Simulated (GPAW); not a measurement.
## 1T-NbSSe monolayer: dipole along the normal against field, fitted and tested on a withheld row

System: 1T-NbSSe monolayer, 1 Se, 1 Nb and 1 S in the cell. Cell as run: a = 3.431, b = 3.431, c = 19.203 Å, angles 90.0, 90.0, 120.0°, 3 atoms. From the study “Screening of a field by 1T-NbSSe monolayer”.

Method: GPAW, PAW setups; layer in a repeated cell with vacuum, relaxation of atoms and in-plane cell; induced dipole against applied field (GPAW 26.7.0). Settings shared by all rows: cutoff 400 eV. The relaxation of atoms and cell ran in a fully periodic cell without the dipole layer, so the atoms of this polar layer felt a small spurious field. The cell holds an odd number of electrons, so without spin polarisation it must come out metallic and without a moment, whatever its true state. The layer's cell and atoms come from the relaxation; spin-orbit coupling and temperature are left out.

Results; the value marked ? is withheld:

```tsv
field (V/Å)	dipole along the normal (e·Å)
-0.2	-0.0814
-0.1	-0.0518
-0.05	-0.0371
0	-0.0222
0.05	-0.0075
0.1	?
0.2	0.0370
0.3	0.0666
```

Q: Choose a law, fit it, and give the withheld dipole along the normal (field = 0.1 V/Å).

**Law.** In a weak field the induced dipole is proportional to the field, so the points should lie on a straight line whose intercept is the permanent dipole. In symbols, p = c0 + c1 F, with dipole along the normal in e·Å.

**Fit.** Least squares on 7 rows: the means are 0.0285714 for F and -0.0137714 for the value; the sums about the means are Sxx = 0.179286 and Sxy = 0.0530743. So c1 = Sxy/Sxx = 0.296032 and c0 = -0.0137714 − c1 × 0.0285714 = -0.022229.

```tsv
field (V/Å)	computed	fit	computed − fit
-0.2	-0.0814	-0.08144	0.00004
-0.1	-0.0518	-0.05183	0.00003
-0.05	-0.0371	-0.03703	-0.00007
0	-0.0222	-0.02223	0.00003
0.05	-0.0075	-0.00743	-0.00007
0.2	0.0370	0.03698	0.00002
0.3	0.0666	0.06658	0.00002
```

The slope, 0.296 e Å²/V, is the response of the cell; times 14.40 eV Å it is a polarisability volume α of 4.26 Å³. Over the cell's area of 10.19 Å², 4πα/A = 5.26 Å, which in a slab model is d (1 − 1/ε).

**Prediction.** At field = 0.1 V/Å the law predicts 0.00737 e·Å. The computed value is 0.0073 e·Å, within one unit of its last digit of the prediction. The row lies between fitted rows, so this is an interpolation. The miss is of the size of the rounding of the printed values.

Measured cost of this study's runs, whether or not they are used above (GPAW, whole script, PBE, NbSeS, 3 atoms, k-mesh 9×9, cutoff 400 eV): 8 runs, 12 to 37 s each, on 1 thread of Arm Neoverse V2, shared host.

[Logs are printed without paths, hosts, clocks, repeated set-up lines and the standing remarks that a program may print on its own settings, such as how far it seeks lower states.]

[Hosts, paths, dates, database ids (printed as entryN), source tags and the programs' standing remarks are cut or masked in the printed files.]
